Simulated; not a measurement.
# Simulated STM of Pt(110)-(1x2)-Li, longbridge site

What would an STM show on Pt(110)-(1x2)-Li, longbridge site at several biases?

Main program and level: unnamed code; plane-wave DFT, PBE-D3(BJ), built-in PAW, in the first sound run; inputs show where later runs differ.

## 1. Starting point

The cell holds 11 atoms: 10 Pt and 1 Li. Its edges and angles: a = 7.840 Å, b = 2.772 Å, c = 24.389 Å, α = 90.0°, β = 90.0°, γ = 90.0°. Vacuum lies along c.

## 2. Relaxing the slab

The structure is relaxed first, because levels and dipoles at a surface follow the positions of the outer atoms.

Input file input.yaml:

```yaml
crystal:
  lattice:
    - [7.84, 0.0, 0.0]
    - [0.0, 2.7718585823, 0.0]
    - [0.0, 0.0, 24.3894647095]
  atoms:
    - { symbol: Pt, position: [0.0, 0.0, 0.3485111339] }
    - { symbol: Pt, position: [0.5, 0.0, 0.3485111339] }
    - { symbol: Pt, position: [0.25, 0.5, 0.4053360502] }
    - { symbol: Pt, position: [0.75, 0.5, 0.4053360502] }
    - { symbol: Pt, position: [0.0, 0.0, 0.4621609665] }
    - { symbol: Pt, position: [0.5, 0.0, 0.4621609665] }
    - { symbol: Pt, position: [0.25, 0.5, 0.5189858828] }
    - { symbol: Pt, position: [0.75, 0.5, 0.5189858828] }
    - { symbol: Pt, position: [0.0, 0.0, 0.5758107991] }
    - { symbol: Pt, position: [0.5, 0.0, 0.5758107991] }
    - { symbol: Li, position: [0.25, 0.0, 0.6514888661] }
kpoints:
  mp_grid: { grid: [4, 10, 1] }
hamiltonian:
  xc: pbe
  dispersion: d3bj
scf:
  occupations: { method: fermi_dirac, width: 0.1 }
  convergence: { dr2_threshold: 1.0e-08 }
efield:
  axis: 3
  dipole_correction: true
  ramp_position: 0.97
  ramp_width: 0.06
relax:
  f_tol: 0.015
  max_steps: 90
  constraints: [{ sites: [0, 1, 2, 3] }]
output:
  write_potential: true
  write_density: true
  volumetric_format: npy
```

On the command line:

```console
$ dft run input.yaml --threads 4 --pin off --max-ram 6144MiB --backend cpu --events-out ev --progress --plain --runs-dir out
```

Numbers of over 12 decimals in the logs are rounded to 6 here.

What it wrote:

```text
Engine: dft, aarch64-unknown-linux-gnu
Pseudopotentials: kind: paw
Pseudopotential: Pt, paw, valence charge 18, recommended cutoff 420 eV (normal), Pt.paw
Pseudopotential: Li, paw, valence charge 3, recommended cutoff 420 eV (normal), Li.paw
Functional definition: PBE
  parameter kappa = 0.804
  parameter beta = 0.066725
  exchange = pbe_x(kappa = kappa, mu = beta*pi^2/3)
  correlation = pbe_c(beta = beta)
Crystal: 11 atoms, lattice volume = 530.017 Å³
Basis set: ecut = 420 eV, 10371 PW (Γ), exchange–correlation on 108×40×360 points (8 copies of the dense FFT grid, shifted against one another)
Bands: 110, of which v1, the nominal top of the filled ones, is band 92 counted from 1 (91 counted from 0)
Symmetry: 4 space group operations
Space group: Pmm2 (ITA 25), of the structure as read, at distance tolerance 8.1e-5 Å
k-points: 18 of 40
Non-local potential: Pt, projectors of the file, l = 0: 3, l = 1: 2, l = 2: 2, l = 3: 1
Non-local potential: Li, projectors of the file, l = 0: 3, l = 1: 2, l = 2: 1
PAW form: soft (Blöchl's): semilocal exchange-correlation on the pseudo side does not see the compensation charge
PAW one-centre angular grid: Pt, 590 points (default); XC on 64 Gauss nodes
PAW one-centre angular grid: Li, 110 points (default); XC on 64 Gauss nodes
Initial density: superposition of atomic densities (neutral atoms: chi_scale 0, normalization atom), corrected by the library's trained network
Initial wavefunctions: pseudopotential atomic-orbital guess
Functional: x = pbe(κ = 0.804, μ = 0.219515), c = pbe(β = 0.066725)
SCF iter   1: F=—  HF=-125436.305710 eV  |F-HF|=—  |Δ(HF+E_count)|=         —  Δρ=7.49e-3  dr2=2.03e0  ethr=1.77e-3  p=0.282 e·Å  D=9.63e-2 V/Å  ΔV_dip=-2.35 eV  dr2_dipole=6.40e-3  V_vac-E_F(+/−)=2.67/5.02 eV  ⟨swp⟩=7.6  Hψ=8264  notcnv=0  defer=41
efield: sawtooth ramp at fractional position 0.9700 (set: `efield.ramp_position`, or a place that a band, a saddle search or an elastic batch's reference lends), width 0.0600; the density the first Hamiltonian is built on has a dipole p = 0.282 e·Å; the dipole correction subtracts the counter field D = 9.63e-2 V/Å, which shifts the + side's vacuum level by -2.35 eV against the − side's; the planar-averaged density in the ramp window peaks in size at 6.5e-6 e/Å³
preconditioner: auto → LDOS  [metal: Δε(μ)=0.022 eV  Ē_g=6.258 eV  σ=0.100 eV  W_gap=0.05  n_scr=82 (ndim 8)  ℏωp=16.2 eV  f_vac=0.622  D(μ)=17.38/eV (n_scr^D=114)  β→1.0]
SCF iter   2: F=—  HF=-125436.244167 eV  |F-HF|=—  |Δ(HF+E_count)|=   6.15e-2  Δρ=4.87e-3  dr2=1.72e-1  ethr=1.11e-3  p=0.281 e·Å  D=9.61e-2 V/Å  ΔV_dip=-2.34 eV  dr2_dipole=2.57e-3  V_vac-E_F(+/−)=3.06/5.41 eV  ⟨swp⟩=2.1  Hψ=2461  notcnv=0  defer=78
SCF iter   3: F=—  HF=-125436.227757 eV  |F-HF|=—  |Δ(HF+E_count)|=   1.64e-2  Δρ=1.67e-3  dr2=9.59e-2  ethr=9.41e-5  p=0.276 e·Å  D=9.42e-2 V/Å  ΔV_dip=-2.30 eV  dr2_dipole=4.86e-6  V_vac-E_F(+/−)=3.02/5.32 eV  ⟨swp⟩=2.0  Hψ=3034  notcnv=0  defer=79
SCF iter   4: F=—  HF=-125436.222456 eV  |F-HF|=—  |Δ(HF+E_count)|=   5.30e-3  Δρ=7.40e-4  dr2=6.17e-3  ethr=5.24e-5  p=0.280 e·Å  D=9.57e-2 V/Å  ΔV_dip=-2.33 eV  dr2_dipole=3.13e-5  V_vac-E_F(+/−)=3.05/5.38 eV  ⟨swp⟩=2.1  Hψ=2245  notcnv=0  defer=79
SCF iter   5: F=—  HF=-125436.222540 eV  |F-HF|=—  |Δ(HF+E_count)|=   8.46e-5  Δρ=2.25e-4  dr2=7.03e-4  ethr=3.37e-6  p=0.281 e·Å  D=9.59e-2 V/Å  ΔV_dip=-2.34 eV  dr2_dipole=1.73e-5  V_vac-E_F(+/−)=3.05/5.38 eV  ⟨swp⟩=1.9  Hψ=2843  notcnv=0  defer=79
SCF iter   6: F=—  HF=-125436.222567 eV  |F-HF|=—  |Δ(HF+E_count)|=   2.68e-5  Δρ=8.67e-5  dr2=7.58e-5  ethr=3.84e-7  p=0.281 e·Å  D=9.60e-2 V/Å  ΔV_dip=-2.34 eV  dr2_dipole=7.00e-8  V_vac-E_F(+/−)=3.04/5.38 eV  ⟨swp⟩=1.8  Hψ=2284  notcnv=0  defer=79
SCF iter   7: F=—  HF=-125436.222543 eV  |F-HF|=—  |Δ(HF+E_count)|=   2.44e-5  Δρ=3.50e-5  dr2=1.46e-5  ethr=4.14e-8  p=0.281 e·Å  D=9.59e-2 V/Å  ΔV_dip=-2.34 eV  dr2_dipole=6.57e-8  V_vac-E_F(+/−)=3.04/5.38 eV  ⟨swp⟩=2.1  Hψ=2690  notcnv=0  defer=79
SCF iter   8: F=—  HF=-125436.223127 eV  |F-HF|=—  |Δ(HF+E_count)|=   5.84e-4  Δρ=1.47e-5  dr2=3.58e-6  ethr=7.95e-9  p=0.281 e·Å  D=9.59e-2 V/Å  ΔV_dip=-2.34 eV  dr2_dipole=1.52e-7  V_vac-E_F(+/−)=3.04/5.38 eV  ⟨swp⟩=2.0  Hψ=2879  notcnv=0  defer=76
SCF iter   9: F=—  HF=-125436.223127 eV  |F-HF|=—  |Δ(HF+E_count)|=   7.21e-8  Δρ=6.47e-6  dr2=4.49e-7  ethr=1.96e-9  p=0.281 e·Å  D=9.59e-2 V/Å  ΔV_dip=-2.34 eV  dr2_dipole=1.99e-8  V_vac-E_F(+/−)=3.04/5.38 eV  ⟨swp⟩=2.0  Hψ=2806  notcnv=0  defer=76
SCF iter  10: F=—  HF=-125436.223127 eV  |F-HF|=—  |Δ(HF+E_count)|=   1.04e-7  Δρ=2.46e-6  dr2=4.64e-8  ethr=2.45e-10  p=0.281 e·Å  D=9.59e-2 V/Å  ΔV_dip=-2.34 eV  dr2_dipole=1.17e-9  V_vac-E_F(+/−)=3.04/5.38 eV  ⟨swp⟩=3.0  Hψ=3299  notcnv=0  defer=76
SCF iter  11: F=-125436.223127 eV  HF=-125436.223127 eV  |F-HF|=1.96e-8  |Δ(HF+E_count)|=   1.02e-7  Δρ=9.35e-7  dr2=9.24e-9  ethr=5.46e-12  p=0.281 e·Å  D=9.59e-2 V/Å  ΔV_dip=-2.34 eV  dr2_dipole=6.14e-11  V_vac-E_F(+/−)=3.04/5.38 eV  ⟨swp⟩=9.5  Hψ=13379  notcnv=0
SCF 1 converged in 11 iterations: F = -125436.223127 eV  dr2 = 9.24e-9
  greatest PAW one-centre occupation: 1.000 electrons in one spin orbital (limit 2), on the Pt atom at site 5 (counted from 0), in its partial waves of l = 0
relax step   1: F+E_penalty+E_count = -125436.22312702 eV  Δ(F+E_penalty+E_count) = +0.000e0 eV  max|allowed force component| = 1.220e0 eV/Å  Δτ_max = 0.0000 Å  (11 SCF iters, accepted)
Initial density: handed on by an earlier stage of this run
Initial wavefunctions: those handed on with the density
iter 1 solved again at ethr=6.45e-5 eV; its pass at ethr=3.10e-3 eV (dr2=1.18e-1 eV) is discarded
SCF iter   1: F=—  HF=-125436.576670 eV  |F-HF|=—  |Δ(HF+E_count)|=         —  Δρ=6.17e-3  dr2=1.41e-1  ethr=6.45e-5  p=0.281 e·Å  D=9.59e-2 V/Å  ΔV_dip=-2.34 eV  dr2_dipole=1.98e-2  V_vac-E_F(+/−)=3.07/5.41 eV  ⟨swp⟩=2.0  Hψ=7512  notcnv=0  defer=79
efield: sawtooth ramp at fractional position 0.9700 (set: `efield.ramp_position`, or a place that a band, a saddle search or an elastic batch's reference lends), width 0.0600; the density the first Hamiltonian is built on has a dipole p = 0.281 e·Å; the dipole correction subtracts the counter field D = 9.59e-2 V/Å, which shifts the + side's vacuum level by -2.34 eV against the − side's; the planar-averaged density in the ramp window peaks in size at 1.8e-6 e/Å³
preconditioner: auto → LDOS  [metal: Δε(μ)=0.009 eV  Ē_g=6.509 eV  σ=0.100 eV  W_gap=0.02  n_scr=82 (ndim 8)  ℏωp=16.2 eV  f_vac=0.623  D(μ)=17.95/eV (n_scr^D=130)  β→1.0]
[...]
SCF iter  10: F=—  HF=-125436.665673 eV  |F-HF|=—  |Δ(HF+E_count)|=   1.05e-7  Δρ=2.07e-6  dr2=5.31e-8  ethr=1.16e-10  p=0.219 e·Å  D=7.49e-2 V/Å  ΔV_dip=-1.83 eV  dr2_dipole=2.78e-12  V_vac-E_F(+/−)=3.53/5.36 eV  ⟨swp⟩=2.0  Hψ=2670  notcnv=0  defer=89
SCF iter  11: F=-125436.665673 eV  HF=-125436.665673 eV  |F-HF|=1.41e-8  |Δ(HF+E_count)|=   2.88e-8  Δρ=7.66e-7  dr2=5.22e-9  ethr=5.46e-12  p=0.219 e·Å  D=7.49e-2 V/Å  ΔV_dip=-1.83 eV  dr2_dipole=3.69e-11  V_vac-E_F(+/−)=3.53/5.36 eV  ⟨swp⟩=8.1  Hψ=13833  notcnv=0
SCF 3 converged in 11 iterations: F = -125436.665673 eV  dr2 = 5.22e-9
  greatest PAW one-centre occupation: 1.000 electrons in one spin orbital (limit 2), on the Pt atom at site 7 (counted from 0), in its partial waves of l = 0
relax step   3: F+E_penalty+E_count = -125436.66567298 eV  Δ(F+E_penalty+E_count) = -1.034e-1 eV  max|allowed force component| = 2.489e-1 eV/Å  Δτ_max = 0.1977 Å  (11 SCF iters, accepted)
[...]
relax step   4: F+E_penalty+E_count = -125436.70272525 eV  Δ(F+E_penalty+E_count) = -3.705e-2 eV  max|allowed force component| = 7.730e-2 eV/Å  Δτ_max = 0.1930 Å  (12 SCF iters, accepted)
[...]
relax step   5: F+E_penalty+E_count = -125436.70473900 eV  Δ(F+E_penalty+E_count) = -2.014e-3 eV  max|allowed force component| = 2.796e-2 eV/Å  Δτ_max = 0.0199 Å  (9 SCF iters, accepted)
SCF iter   1: F=—  HF=-125436.704285 eV  |F-HF|=—  |Δ(HF+E_count)|=         —  Δρ=2.38e-4  dr2=1.51e-4  ethr=8.91e-7  p=0.192 e·Å  D=6.57e-2 V/Å  ΔV_dip=-1.60 eV  dr2_dipole=9.21e-7  V_vac-E_F(+/−)=3.74/5.34 eV  ⟨swp⟩=2.7  Hψ=3667  notcnv=0  defer=102
efield: sawtooth ramp at fractional position 0.9700 (set: `efield.ramp_position`, or a place that a band, a saddle search or an elastic batch's reference lends), width 0.0600; the density the first Hamiltonian is built on has a dipole p = 0.192 e·Å; the dipole correction subtracts the counter field D = 6.57e-2 V/Å, which shifts the + side's vacuum level by -1.60 eV against the − side's; the planar-averaged density in the ramp window peaks in size at 9.1e-7 e/Å³
preconditioner: auto → LDOS  [metal: Δε(μ)=0.014 eV  Ē_g=6.662 eV  σ=0.100 eV  W_gap=0.04  n_scr=82 (ndim 8)  ℏωp=16.2 eV  f_vac=0.629  D(μ)=18.21/eV (n_scr^D=134)  β→1.0]
SCF iter   2: F=—  HF=-125436.704243 eV  |F-HF|=—  |Δ(HF+E_count)|=   4.26e-5  Δρ=9.14e-5  dr2=7.30e-5  ethr=8.23e-8  p=0.193 e·Å  D=6.59e-2 V/Å  ΔV_dip=-1.61 eV  dr2_dipole=7.67e-9  V_vac-E_F(+/−)=3.74/5.35 eV  ⟨swp⟩=2.8  Hψ=4278  notcnv=0  defer=102
SCF iter   3: F=—  HF=-125436.704261 eV  |F-HF|=—  |Δ(HF+E_count)|=   1.77e-5  Δρ=2.81e-5  dr2=9.39e-6  ethr=3.99e-8  p=0.193 e·Å  D=6.58e-2 V/Å  ΔV_dip=-1.61 eV  dr2_dipole=6.11e-9  V_vac-E_F(+/−)=3.74/5.35 eV  ⟨swp⟩=2.1  Hψ=3321  notcnv=0  defer=102
SCF iter   4: F=—  HF=-125436.704845 eV  |F-HF|=—  |Δ(HF+E_count)|=   5.85e-4  Δρ=1.12e-5  dr2=2.09e-6  ethr=5.13e-9  p=0.193 e·Å  D=6.58e-2 V/Å  ΔV_dip=-1.61 eV  dr2_dipole=4.08e-9  V_vac-E_F(+/−)=3.74/5.35 eV  ⟨swp⟩=2.7  Hψ=3231  notcnv=0  defer=102
SCF iter   5: F=—  HF=-125436.704845 eV  |F-HF|=—  |Δ(HF+E_count)|=   4.06e-8  Δρ=5.04e-6  dr2=4.14e-7  ethr=1.14e-9  p=0.193 e·Å  D=6.58e-2 V/Å  ΔV_dip=-1.61 eV  dr2_dipole=3.42e-10  V_vac-E_F(+/−)=3.74/5.35 eV  ⟨swp⟩=2.0  Hψ=2725  notcnv=0  defer=102
SCF iter   6: F=—  HF=-125436.704846 eV  |F-HF|=—  |Δ(HF+E_count)|=   1.59e-7  Δρ=2.20e-6  dr2=8.04e-8  ethr=2.26e-10  p=0.193 e·Å  D=6.58e-2 V/Å  ΔV_dip=-1.61 eV  dr2_dipole=1.07e-10  V_vac-E_F(+/−)=3.74/5.35 eV  ⟨swp⟩=2.3  Hψ=2794  notcnv=0  defer=102
SCF iter   7: F=-125436.704846 eV  HF=-125436.704846 eV  |F-HF|=9.28e-9  |Δ(HF+E_count)|=   3.65e-8  Δρ=7.55e-7  dr2=3.39e-9  ethr=5.46e-12  p=0.193 e·Å  D=6.58e-2 V/Å  ΔV_dip=-1.61 eV  dr2_dipole=7.60e-11  V_vac-E_F(+/−)=3.74/5.35 eV  ⟨swp⟩=8.1  Hψ=14110  notcnv=0
SCF 6 converged in 7 iterations: F = -125436.704846 eV  dr2 = 3.39e-9
relax step   6: F+E_penalty+E_count = -125436.70484565 eV  Δ(F+E_penalty+E_count) = -1.067e-4 eV  max|allowed force component| = 3.002e-3 eV/Å  Δτ_max = 0.0049 Å  (7 SCF iters, accepted)
NSCF: frozen V_eff on 18 k-points
the band table was solved once a step of the walk had ended and its energy, with any forces and stress, was formed, with the checks that follow a solve (10542 applications of the Hamiltonian). They found nothing against the state; the energy, forces and stress were not computed again (output.eigenvalues in the input reference)
SCF converged after 7 iterations
Free energy (F): -125436.704846 eV
Harris-Foulkes:  -125436.704846 eV  (|F-HF|=9.28e-9)
Internal energy: -125436.116032 eV  (E = F + TS)
E sigma→0 (E₀):  -125436.410439 eV
Entropy (-TS):   -0.588814 eV (-53.529 meV/atom)
Fermi energy:    3.524898 eV
Dipole field:    D = 0.065842 V/Å  (p = 0.192856 e·Å, saw-weighted, corrected)
Work function:   Φ+ = 3.7394 eV   Φ− = 5.3453 eV
Levels:          The Fermi level and band energies are counted from a zero that moves with the ramp; work functions are not
--- Per-component energies (eV) ---
  E_band       = -4863.205067
  E_kinetic    = 6391.747970
  E_local      = -299548.497313  (includes V_loc(G=0)·N_el)
  E_nonlocal   = 1969.319584
  E_hartree    = 146123.188852
  E_xc         = -2621.284064
  E_vxc        = -3031.902240  (∫ρ·V_xc dr)
  E_paw        = -94562.470008  (= ΣΔE_a)
  E_vpaw       = -2900.224490  (= ΣTr[D̂ρ^β])
  E_aug_tail   = 0.001991  (compensation charges beyond the density's cutoff)
  E_efield     = 0.006349  (sawtooth field / dipole correction)
  E_vefield    = 9.959754  (∫n·V_field dr)
  E_ewald      = 116817.332882
  E_disp       = -5.462276  (pairwise vdW)
  E_smearing   = -0.588814  (= −TS)
  E_closure    = -0.000000  (closes the sum)
  Σ components = -125436.704846   (vs F -125436.704846, Δ=0.00e0)
--- Forces (eV/Å), atoms counted from 1 ---
  atom   1  Pt    -0.03667626     0.00000000     0.68630841
  atom   2  Pt     0.03667626     0.00000000     0.68630841
  atom   3  Pt     0.00000000     0.00000000    -0.64124707
  atom   4  Pt     0.00000000     0.00000000    -0.72819838
  atom   5  Pt    -0.00087374     0.00000000    -0.00002698
  atom   6  Pt     0.00087374     0.00000000    -0.00002698
  atom   7  Pt     0.00000000     0.00000000     0.00123469
  atom   8  Pt     0.00000000     0.00000000    -0.00300161
  atom   9  Pt    -0.00027118     0.00000000    -0.00082753
  atom  10  Pt     0.00027118     0.00000000    -0.00082753
  atom  11  Li     0.00000000     0.00000000     0.00031218
  max |Σ_I F_I| component: 7.62e-6 eV/Å
--- Band table (eV; the first three rows and the last of 18) ---
  k-point 0: bands = [... 88 lower, 3.0910, 3.2117, 3.3757, 3.4117, 3.4856, 3.4982, 3.5158, 3.5649, ... 14 higher]
  k-point 1: bands = [... 88 lower, 2.9441, 3.1117, 3.1530, 3.2081, 3.2664, 3.3457, 3.4847, 3.8122, ... 14 higher]
  k-point 2: bands = [... 88 lower, 2.7999, 3.1137, 3.1827, 3.3142, 3.4683, 3.5885, 3.7148, 3.9668, ... 14 higher]
  k-point 17: bands = [... 88 lower, 3.7561, 3.7737, 3.8077, 5.2734, 5.3839, 5.6611, 5.6891, 6.2817, ... 14 higher]
--- Relaxed structure (6 steps of the walk, 6 accepted, 0 SCFs on fresh bases) ---
  F+E_penalty+E_count = -125436.70484565 eV   max|allowed force component| = 3.002e-3 eV/Å
  atoms:
    - { symbol: Pt, position: [0.0, 0.0, 0.3485111339] }
    - { symbol: Pt, position: [0.5, 0.0, 0.3485111339] }
    - { symbol: Pt, position: [0.25, 0.5, 0.4053360502] }
    - { symbol: Pt, position: [0.75, 0.5, 0.4053360502] }
    - { symbol: Pt, position: [0.00542724, 0.0, 0.462863] }
    - { symbol: Pt, position: [0.494573, 0.0, 0.462863] }
    - { symbol: Pt, position: [0.25, 0.5, 0.528803] }
    - { symbol: Pt, position: [0.75, 0.5, 0.520620] }
    - { symbol: Pt, position: [-0.014192, 0.0, 0.575820] }
    - { symbol: Pt, position: [0.514192, 0.0, 0.575820] }
    - { symbol: Li, position: [0.25, 0.0, 0.628363] }
```

Elapsed: 3.2 min, on 4 threads of Arm Neoverse V1, shared host; peak memory 1.7 GiB; 12 min of CPU time.

Step by step:

```tsv
step	energy less that of the first step (eV)	largest force component (eV/Å)
1	0.0000	1.2204
2	-0.3391	0.6165
3	-0.4425	0.2489
4	-0.4796	0.0773
5	-0.4816	0.0280
6	-0.4817	0.0030
```

The run keeps the 4 symmetry operations that it works with, so distortions that break them were not tested.

The atoms that moved most (Å):

```tsv
atom	dx	dy	dz	length
Li11	0.000	0.000	-0.564	0.564
Pt7	0.000	0.000	0.239	0.239
Pt10	0.111	0.000	0.000	0.111
Pt9	-0.111	0.000	0.000	0.111
Pt5	0.043	0.000	0.017	0.046
Pt6	-0.043	0.000	0.017	0.046
Pt8	0.000	0.000	0.040	0.040
```

Numbers from this step:

| Property | Result |
| --- | --- |
| energy at zero smearing | -125436.4104 eV |
| work function, upper face | 3.739 eV |
| work function, lower face | 5.345 eV |
| dipole along the normal | 0.1929 e·Å |
| step between the vacuum levels | -1.606 eV |

The relaxation took 6 steps and lowered the energy by 0.48 eV; the largest force on the free atoms ends at 0.0030 eV/Å.

The work function of the upper face is 3.74 eV.

(Part 1 of 4 ends here.)

[Logs are printed without paths, hosts, clocks, repeated set-up lines and the standing remarks that a program may print on its own settings, such as how far it seeks lower states.]

[Hosts, paths, dates, database ids (printed as entryN), source tags and the programs' standing remarks are cut or masked in the printed files.]
